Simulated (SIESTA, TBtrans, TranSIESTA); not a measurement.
# Green-function transport: two Al(111) faces with their outer planes 4.3 Å apart

Aim: the current through two Al(111) faces with their outer planes 4.3 Å apart as the bias grows, with the potential solved under bias. The current runs along the third cell vector; the first and last atoms are layers of the leads.

Method: LDA, numerical atomic orbitals (DZP), PseudoDojo norm-conserving files converted to PSML; Green functions with half-infinite leads, in the first sound run; inputs show where later runs differ, in SIESTA 5.4.2, TranSIESTA 5.4.2 and TBtrans 5.4.2.

Report form: the programs' logs are mostly left out.

### 1. The structure

The cell holds 12 atoms: 12 Al. Cell: a = 2.857 Å, b = 2.857 Å, c = 29.957 Å, α = 90.0°, β = 90.0°, γ = 60.0°. Regions: left electrode layer, 3 atoms (3 Al); scattering region, 6 atoms (6 Al); right electrode layer, 3 atoms (3 Al). The structure's axis is c.

Structure file:

```cif
data_structure
_symmetry_space_group_name_H-M 'P 1'
_symmetry_Int_Tables_number 1
_cell_length_a 2.8567
_cell_length_b 2.8567
_cell_length_c 29.9574
_cell_angle_alpha 90.000
_cell_angle_beta 90.000
_cell_angle_gamma 60.000
_cell_volume 211.72
loop_
_atom_site_label
_atom_site_type_symbol
_atom_site_fract_x
_atom_site_fract_y
_atom_site_fract_z
_atom_site_occupancy
Al1 Al 0.00000 0.00000 0.03893 1
Al2 Al 0.33333 0.33333 0.11679 1
Al3 Al 0.66667 0.66667 0.19465 1
Al4 Al 0.00000 0.00000 0.27251 1
Al5 Al 0.33333 0.33333 0.35037 1
Al6 Al 0.66667 0.66667 0.42823 1
Al7 Al 0.00000 0.00000 0.57177 1
Al8 Al 0.33333 0.33333 0.64963 1
Al9 Al 0.66667 0.66667 0.72749 1
Al10 Al 0.00000 0.00000 0.80535 1
Al11 Al 0.33333 0.33333 0.88321 1
Al12 Al 0.66667 0.66667 0.96107 1
```

### 2. One principal layer of the lead

First the electrode alone: a periodic run of one principal layer, saved for the self-energies. Its Fermi level is the reference for all that follows.

ELEC.fdf reads:

```
SystemLabel ELEC
NumberOfAtoms 3
NumberOfSpecies 1
%block ChemicalSpeciesLabel
  1 13 Al
%endblock ChemicalSpeciesLabel
LatticeConstant 1.0 Ang
%block LatticeVectors
  2.856711 0.000000 0.000000
  1.428356 2.473985 0.000000
  0.000000 0.000000 6.997485
%endblock LatticeVectors
AtomicCoordinatesFormat Ang
%block AtomicCoordinatesAndAtomicSpecies
  0.000000 0.000000 1.166248 1
  1.428356 0.824662 3.498743 1
  2.856711 1.649323 5.831238 1
%endblock AtomicCoordinatesAndAtomicSpecies
XC.Functional LDA
XC.Authors PW92
PAO.BasisSize DZP
PAO.EnergyShift 0.01 Ry
PAO.SplitNorm 0.15
Mesh.Cutoff 250 Ry
ElectronicTemperature 300 K
Spin non-polarized
MaxSCFIterations 200
SCF.MustConverge true
SCF.DM.Tolerance 0.0001
SCF.H.Tolerance 0.001 eV
SCF.Mixer.Method Pulay
SCF.Mixer.Weight 0.05
SCF.Mixer.History 10
WriteMullikenPop 1
%block kgrid.MonkhorstPack
  10 0 0 0.0
  0 10 0 0.0
  0 0 14 0.0
%endblock kgrid.MonkhorstPack
Diag.ParallelOverK true
TS.HS.Save true
TS.DE.Save true
```

Started as:

```sh
OMP_NUM_THREADS=1 mpirun -n 4 siesta ELEC.fdf > main.lead.out
```

Elapsed: 11 s, on 4 MPI ranks of Arm Neoverse V1, shared host; peak memory 0.68 GiB.

This step gave:

```yaml
free_energy: -192.6131 eV
fermi_energy: -4.739 eV
orbitals: 39
largest_coupling_past_the_next_principal_layer: 6.47e-8 eV
```

SIESTA lists orbital radii in bohr. The longest on the lead's atoms, 7.95 bohr, is 4.21 Å, so two such orbitals overlap up to 8.42 Å; the nearest atoms of layers two apart are 9.47 Å apart. The projectors of the pseudopotentials let the Hamiltonian reach a little farther than the overlap.

The open system couples each principal layer to its neighbours alone. The stored Hamiltonian's elements past the next layer are 6.5e-8 eV at most, small enough to leave out.

### 3. Self-consistent junction, 0 V, case first run

This step: LDA, numerical atomic orbitals (DZP), PseudoDojo norm-conserving files converted to PSML; open system by non-equilibrium Green functions (TranSIESTA 5.4.2).

Now the junction itself. A periodic cycle gives a start, then the density is found from Green functions with open boundaries, summed on a complex contour that starts below the deepest valence shell.

DEV.fdf reads:

```
SystemLabel DEV
NumberOfAtoms 12
NumberOfSpecies 1
%block ChemicalSpeciesLabel
  1 13 Al
%endblock ChemicalSpeciesLabel
LatticeConstant 1.0 Ang
%block LatticeVectors
  2.856711 0.000000 0.000000
  1.428356 2.473985 0.000000
  0.000000 0.000000 29.957446
%endblock LatticeVectors
AtomicCoordinatesFormat Ang
%block AtomicCoordinatesAndAtomicSpecies
  0.000000 0.000000 1.166248 1
  1.428356 0.824662 3.498743 1
  2.856711 1.649323 5.831238 1
  0.000000 0.000000 8.163733 1
  1.428356 0.824662 10.496228 1
  2.856711 1.649323 12.828723 1
  0.000000 0.000000 17.128723 1
  1.428356 0.824662 19.461218 1
  2.856711 1.649323 21.793713 1
  0.000000 0.000000 24.126208 1
  1.428356 0.824662 26.458703 1
  2.856711 1.649323 28.791198 1
%endblock AtomicCoordinatesAndAtomicSpecies
XC.Functional LDA
XC.Authors PW92
PAO.BasisSize DZP
PAO.EnergyShift 0.01 Ry
PAO.SplitNorm 0.15
Mesh.Cutoff 250 Ry
ElectronicTemperature 300 K
Spin non-polarized
MaxSCFIterations 200
SCF.MustConverge true
SCF.DM.Tolerance 0.002
SCF.H.Tolerance 0.03 eV
TS.SCF.DM.Tolerance 0.0001
TS.SCF.H.Tolerance 2.205e-04 Ry
SCF.Mixer.Method Pulay
SCF.Mixer.Weight 0.05
SCF.Mixer.History 10
WriteMullikenPop 1
%block kgrid.MonkhorstPack
  10 0 0 0.0
  0 10 0 0.0
  0 0 2 0.0
%endblock kgrid.MonkhorstPack
%block TS.Elecs
  Left
  Right
%endblock TS.Elecs
%block TS.Elec.Left
  HS ELEC.TSHS
  DM-init bulk
  chemical-potential Left
  semi-inf-direction -A3
  electrode-position 1
  bulk true
  Eta 0.0001 eV
  Out-of-core true
  tbt.Out-of-core false
%endblock TS.Elec.Left
%block TS.Elec.Right
  HS ELEC.TSHS
  DM-init bulk
  chemical-potential Right
  semi-inf-direction +A3
  electrode-position end -1
  bulk true
  Eta 0.0001 eV
  Out-of-core true
  tbt.Out-of-core false
%endblock TS.Elec.Right
%block TS.ChemPots
  Left
  Right
%endblock TS.ChemPots
%block TS.ChemPot.Left
  mu V/2
  contour.eq
    begin
      C-Left
      T-Left
    end
%endblock TS.ChemPot.Left
%block TS.Contour.C-Left
  part circle
  from -30.0 eV + V/2 to -10 kT + V/2
  points 25
  method g-legendre
%endblock TS.Contour.C-Left
%block TS.Contour.T-Left
  part tail
  from prev to inf
  points 10
  method g-fermi
%endblock TS.Contour.T-Left
%block TS.ChemPot.Right
  mu -V/2
  contour.eq
    begin
      C-Right
      T-Right
    end
%endblock TS.ChemPot.Right
%block TS.Contour.C-Right
  part circle
  from -30.0 eV - V/2 to -10 kT - V/2
  points 25
  method g-legendre
%endblock TS.Contour.C-Right
%block TS.Contour.T-Right
  part tail
  from prev to inf
  points 10
  method g-fermi
%endblock TS.Contour.T-Right
TS.Elecs.Neglect.Principal true
TS.Contours.Eq.Pole 2.5 eV
%block TS.Contours.nEq
  neq
%endblock TS.Contours.nEq
%block TS.Contour.nEq.neq
  part line
  from -|V|/2 - 5 kT to |V|/2 + 5 kT
  delta 0.02 eV
  method mid-rule
%endblock TS.Contour.nEq.neq
Diag.ParallelOverK true
SaveElectrostaticPotential true
DM.UseSaveDM true
SolutionMethod transiesta
TS.Voltage 0 eV
TS.SCF.dQ.Converge false
TS.Contours.nEq.Eta 0.005 eV
```

Started as:

```sh
OMP_NUM_THREADS=1 mpirun -n 4 siesta DEV.fdf > main.scf0.out
```

The job ended after 2 min (4 MPI ranks; peak memory 0.91 GiB).

This step gave:

```
orbitals                         : 156
excess charge of the open region : 5.70e-4 e
```

The open region is not held to a fixed charge; it ends 5.7e-4 electron over neutrality, which is small.

### 4. T(E) at 0 V, case first run

This step: LDA, numerical atomic orbitals (DZP), PseudoDojo norm-conserving files converted to PSML; open system by non-equilibrium Green functions (TBtrans 5.4.2).

T(E) comes from the Green function of the saved Hamiltonian with both leads attached, energy by energy.

TBT.fdf reads:

```
TS.Voltage 0 eV
%block TBT.k
  18 0 0 0.0
  0 18 0 0.0
  0 0 1 0.0
%endblock TBT.k
%block TBT.Contour.line
  from -1.02 eV to 1.02 eV
  delta 0.04 eV
  method mid-rule
%endblock TBT.Contour.line
TBT.T.Bulk true
TBT.DOS.Gf true
TBT.T.Eig 0
TBT.Elecs.Eta 0.0001 eV
%include DEV.fdf
```

Started as:

```sh
OMP_NUM_THREADS=1 mpirun -n 4 tbtrans TBT.fdf > main.tbt0.out
```

Elapsed: 26 s, on 4 MPI ranks; peak memory 0.19 GiB.

Numbers from this step:

```
transmission at the Fermi level : 0.2265
open channels of the lead       : 1.336
conductance                     : 0.2280 G₀
conductance per area            : 2.50e14 S/m²
```

One spin. Transmission against energy, zero at the Fermi level:

energy (eV), transmission and a bar from the least value:
```
   -1.000      0.170 
   -0.920      0.184 ###
   -0.800      0.197 ######
   -0.720      0.203 #######
   -0.600      0.220 ##########
   -0.560      0.239 ##############
   -0.520      0.238 ##############
   -0.440      0.203 #######
   -0.320      0.204 #######
   -0.240      0.209 ########
   -0.160      0.219 ##########
   -0.040      0.227 ############
    0.000      0.226 ############
    0.040      0.228 ############
    0.120      0.271 #####################
    0.160      0.244 ###############
    0.240      0.256 ##################
    0.320      0.266 ####################
    0.440      0.285 ########################
    0.520      0.295 ##########################
    0.600      0.302 ###########################
    0.720      0.297 ##########################
    0.800      0.302 ###########################
    0.920      0.316 ##############################
    1.000      0.313 #############################
```

At the mean Fermi level; k in fractions of b1, b2. Transmission by k, the first 40 of 164 rows:

```
      k1         k2    weight        t
 -0.4444   9.53e-19  0.006173  0.01815
 -0.3889   2.51e-17  0.006173   0.1474
 -0.3333   1.99e-17  0.006173   0.3056
 -0.2778   8.68e-18  0.006173    0.317
 -0.2222   4.76e-19  0.006173   0.3838
 -0.1667   9.94e-18  0.006173   0.4451
 -0.1111   2.38e-19  0.006173   0.4915
-0.05556   1.19e-19  0.006173   0.5178
       0          0  0.003086   0.5242
     0.5  -6.18e-18  0.003086   0.1056
 -0.4444    0.05556  0.006173   0.1062
 -0.3889    0.05556  0.006173   0.1006
 -0.3333    0.05556  0.006173   0.1745
 -0.2778    0.05556  0.006173   0.3058
 -0.2222    0.05556  0.006173   0.3432
 -0.1667    0.05556  0.006173   0.4085
 -0.1111    0.05556  0.006173    0.463
-0.05556    0.05556  0.006173   0.5006
       0    0.05556  0.006173   0.5178
 0.05556    0.05556  0.006173   0.5178
  0.1111    0.05556  0.006173   0.5006
  0.1667    0.05556  0.006173    0.463
  0.2222    0.05556  0.006173   0.4085
  0.2778    0.05556  0.006173   0.3432
  0.3333    0.05556  0.006173   0.3058
  0.3889    0.05556  0.006173   0.1745
  0.4444    0.05556  0.006173   0.1006
     0.5    0.05556  0.006173   0.1062
 -0.4444     0.1111  0.006173  0.09726
 -0.3889     0.1111  0.006173   0.0466
 -0.3333     0.1111  0.006173   0.1319
 -0.2778     0.1111  0.006173   0.3372
 -0.2222     0.1111  0.006173   0.2925
 -0.1667     0.1111  0.006173   0.3566
 -0.1111     0.1111  0.006173   0.4163
-0.05556     0.1111  0.006173    0.463
       0     0.1111  0.006173   0.4915
 0.05556     0.1111  0.006173   0.5006
  0.1111     0.1111  0.006173   0.4915
  0.1667     0.1111  0.006173    0.463
```

Mulliken DOS an atom, one spin over height of the atomic layer and energy from the Fermi level.

Ten even steps from '_' (0.136 states/eV) to '@' (0.374 states/eV), each cell a mean:
```
--========--
----====----
::::----::::
::::----::::
::::====::::
::::====::::
..::----::..
..::----::..
..::----::..
==**@@@@**==
..::----::..
..::----::..
..::----::..
..::----::..
::::----::::
::--------::
--==****==--
::::====::::
..::====::..
__..----..__
__..----..__
__..----..__
```
Columns: height of the atomic layer (Å) from 8.16 to 21.8 (not evenly spaced); rows upwards: energy from the Fermi level (eV) from -1 to 1.

One spin. Open channels of the lead against energy, zero at the Fermi level:

| energy (eV) | open channels of the lead |
| --- | --- |
| -1.000 | 1.23 |
| -0.920 | 1.21 |
| -0.880 | 1.21 |
| -0.800 | 1.24 |
| -0.720 | 1.28 |
| -0.640 | 1.28 |
| -0.600 | 1.24 |
| -0.520 | 1.26 |
| -0.440 | 1.28 |
| -0.360 | 1.32 |
| -0.320 | 1.35 |
| -0.240 | 1.32 |
| -0.160 | 1.34 |
| -0.120 | 1.34 |
| -0.040 | 1.37 |
| 0.000 | 1.34 |
| 0.040 | 1.30 |
| 0.120 | 1.37 |
| 0.160 | 1.43 |
| 0.240 | 1.45 |
| 0.320 | 1.45 |
| 0.360 | 1.48 |
| 0.440 | 1.48 |
| 0.520 | 1.48 |
| 0.600 | 1.48 |
| 0.640 | 1.48 |
| 0.720 | 1.48 |
| 0.800 | 1.52 |
| 0.880 | 1.60 |
| 0.920 | 1.60 |
| 1.000 | 1.54 |

One spin; device region. The density of states, device by energy, zero at the Fermi level; read off at these points:

energy (eV), density of states, device (states/eV) and a bar from the least value:
```
   -1.000       1.03 
   -0.960       1.03 
   -0.880       1.06 #
   -0.840       1.04 
   -0.800       1.07 #
   -0.720       1.17 ##
   -0.680       1.22 ###
   -0.640       1.20 ###
   -0.560       1.32 #####
   -0.520       1.62 ##########
   -0.440       1.22 ###
   -0.400       1.26 ####
   -0.360       1.25 ####
   -0.280       1.17 ###
   -0.240       1.13 ##
   -0.200       1.14 ##
   -0.120       1.21 ###
   -0.080       1.23 ####
   -0.040       1.24 ####
    0.000       1.19 ###
    0.040       1.17 ###
    0.080       1.15 ##
    0.120       2.75 ##############################
    0.200       1.15 ##
    0.240       1.17 ##
    0.280       1.16 ##
    0.360       1.20 ###
    0.400       1.21 ###
    0.440       1.21 ###
    0.520       1.26 ####
    0.560       1.21 ###
    0.640       1.32 #####
    0.680       1.23 ###
    0.720       1.21 ###
    0.800       1.25 ####
    0.840       1.29 #####
    0.880       1.39 ######
    0.920       1.52 #########
    0.960       1.41 #######
    1.000       1.39 ######
```

The conductance is 0.228 G0. By hand: With G0 = 2e²/h = 77.48 µS, G = 0.228 × 77.48 µS = 17.7 µS, a resistance of 56.6 kΩ a cell. Per area that is a resistance of 0.00400 Ω µm², or 3.32 fΩ m² once the contact resistance of the lead's 1.343 channels (thermal mean) is taken off.

### 5. The open system under bias

This step: LDA, numerical atomic orbitals (DZP), PseudoDojo norm-conserving files converted to PSML; open system by non-equilibrium Green functions (TranSIESTA 5.4.2).

The lower lead's level is set to +0.125 eV and the upper one's to -0.125 eV. The run starts from the density of the voltage before, since a large jump in bias often fails to converge.

Changes to DEV.fdf since step 3:

```diff
@@ -35,3 +35,3 @@
 Spin non-polarized
-MaxSCFIterations 200
+MaxSCFIterations 120
 SCF.MustConverge true
@@ -40,6 +40,6 @@
 TS.SCF.DM.Tolerance 0.0001
-TS.SCF.H.Tolerance 2.205e-04 Ry
+TS.SCF.H.Tolerance 3.675e-04 Ry
 SCF.Mixer.Method Pulay
 SCF.Mixer.Weight 0.05
-SCF.Mixer.History 10
+SCF.Mixer.History 4
 WriteMullikenPop 1
@@ -135,3 +135,3 @@
 SolutionMethod transiesta
-TS.Voltage 0 eV
+TS.Voltage 0.25 eV
 TS.SCF.dQ.Converge false
```

Started as:

```sh
OMP_NUM_THREADS=1 mpirun -n 4 siesta DEV.fdf > main.scf0.25.out
```

Run time: 9.8 min. Hardware: 4 MPI ranks; peak memory 0.84 GiB.

Under bias the cycle did not settle; smaller steps in voltage or gentler mixing are the usual cure. The sweep ends here.

### 6. Self-consistent junction, 0 V: eta = 0.001

Changed here: eta 0.001 eV. The broadening keeps the self-energies finite; too much of it smears T(E).

Changes to DEV.fdf since step 5:

```diff
@@ -35,3 +35,3 @@
 Spin non-polarized
-MaxSCFIterations 120
+MaxSCFIterations 200
 SCF.MustConverge true
@@ -40,6 +40,6 @@
 TS.SCF.DM.Tolerance 0.0001
-TS.SCF.H.Tolerance 3.675e-04 Ry
+TS.SCF.H.Tolerance 2.205e-04 Ry
 SCF.Mixer.Method Pulay
 SCF.Mixer.Weight 0.05
-SCF.Mixer.History 4
+SCF.Mixer.History 10
 WriteMullikenPop 1
@@ -61,3 +61,3 @@
   bulk true
-  Eta 0.0001 eV
+  Eta 0.001 eV
   Out-of-core true
@@ -72,3 +72,3 @@
   bulk true
-  Eta 0.0001 eV
+  Eta 0.001 eV
   Out-of-core true
@@ -135,3 +135,3 @@
 SolutionMethod transiesta
-TS.Voltage 0.25 eV
+TS.Voltage 0 eV
 TS.SCF.dQ.Converge false
```

Started as:

```sh
OMP_NUM_THREADS=1 mpirun -n 4 siesta DEV.fdf > main.v0.scf0.out
```

It took 2 min on 4 MPI ranks; peak memory 0.92 GiB.

The open region is not held to a fixed charge; it ends 5.7e-4 electron over neutrality, which is small.

### 7. T(E) at 0 V: eta = 0.001

This step: LDA, numerical atomic orbitals (DZP), PseudoDojo norm-conserving files converted to PSML; open system by non-equilibrium Green functions (TBtrans 5.4.2).

Changes to TBT.fdf since step 4:

```diff
@@ -14,3 +14,3 @@
 TBT.T.Eig 0
-TBT.Elecs.Eta 0.0001 eV
+TBT.Elecs.Eta 0.001 eV
 %include DEV.fdf
```

Started as:

```sh
OMP_NUM_THREADS=1 mpirun -n 4 tbtrans TBT.fdf > main.v0.tbt0.out
```

Run time: 22 s. Hardware: 4 MPI ranks; peak memory 0.23 GiB.

Numbers from this step:

```
open channels of the lead : 1.335
conductance               : 0.2283 G₀
```

One spin. The transmission by energy, zero at the Fermi level:

```csv
energy (eV),transmission
-1.000,0.170
-0.920,0.184
-0.880,0.196
-0.800,0.197
-0.720,0.203
-0.640,0.218
-0.600,0.220
-0.520,0.241
-0.440,0.204
-0.360,0.201
-0.320,0.204
-0.240,0.209
-0.160,0.219
-0.120,0.218
-0.040,0.227
0.000,0.227
0.040,0.229
0.120,0.272
0.160,0.244
0.240,0.256
0.320,0.266
0.360,0.272
0.440,0.285
0.520,0.296
0.600,0.302
0.640,0.305
0.720,0.297
0.800,0.302
0.880,0.305
0.920,0.316
1.000,0.313
```

The conductance is 0.228 G0, within 0.5 % of that of the case first run. Per area that is a resistance of 0.00400 Ω µm², or 3.32 fΩ m² once the contact resistance of the lead's 1.341 channels (thermal mean) is taken off.

### 8. The I-V curve

This step: LDA, numerical atomic orbitals (DZP), PseudoDojo norm-conserving files converted to PSML; open system by non-equilibrium Green functions (SIESTA post-processed).

The currents of all voltages are gathered, beside the estimate that a fixed zero-bias T(E) would give.

The current through one cell, both spins by bias:

```csv
bias (V),self-consistent (μA),from the zero-bias transmission (μA)
0.000,0,0
0.250,4.42,4.48
0.500,8.82,9.01
```

### 9. What came out

```yaml
conductance_first_run: 0.228 G₀
conductance_eta_0p001_ev: 0.228 G₀
current_at_0p5_v_eta_0p001_ev: 8.82 μA
```

What this shows: The zero-bias conductance is 0.228 G0; for this first case no current-voltage curve was obtained, because fewer than two biased runs ended. In the case first run the junction passes 17 % of what the lead's channels allow. At 0.5 V the self-consistent current is 0.98 times what the zero-bias transmission gives. The geometry stands as built, unrelaxed. The transverse mesh and the energy step were not refined, so the conductance is not shown to be converged. TranSIESTA warns that the electrodes have fewer than the 20 k-points along the current that it recommends. Of the session's 12 records, 5 are not shown: repeated electrode runs and relaxations, cycles of the same form as earlier ones, some side tests of settings, or summaries that rest on unsound runs.

[Logs are printed without paths, hosts, clocks, repeated set-up lines and the standing remarks that a program may print on its own settings, such as how far it seeks lower states.]

[Hosts, paths, dates, database ids (printed as entryN), source tags and the programs' standing remarks are cut or masked in the printed files.]
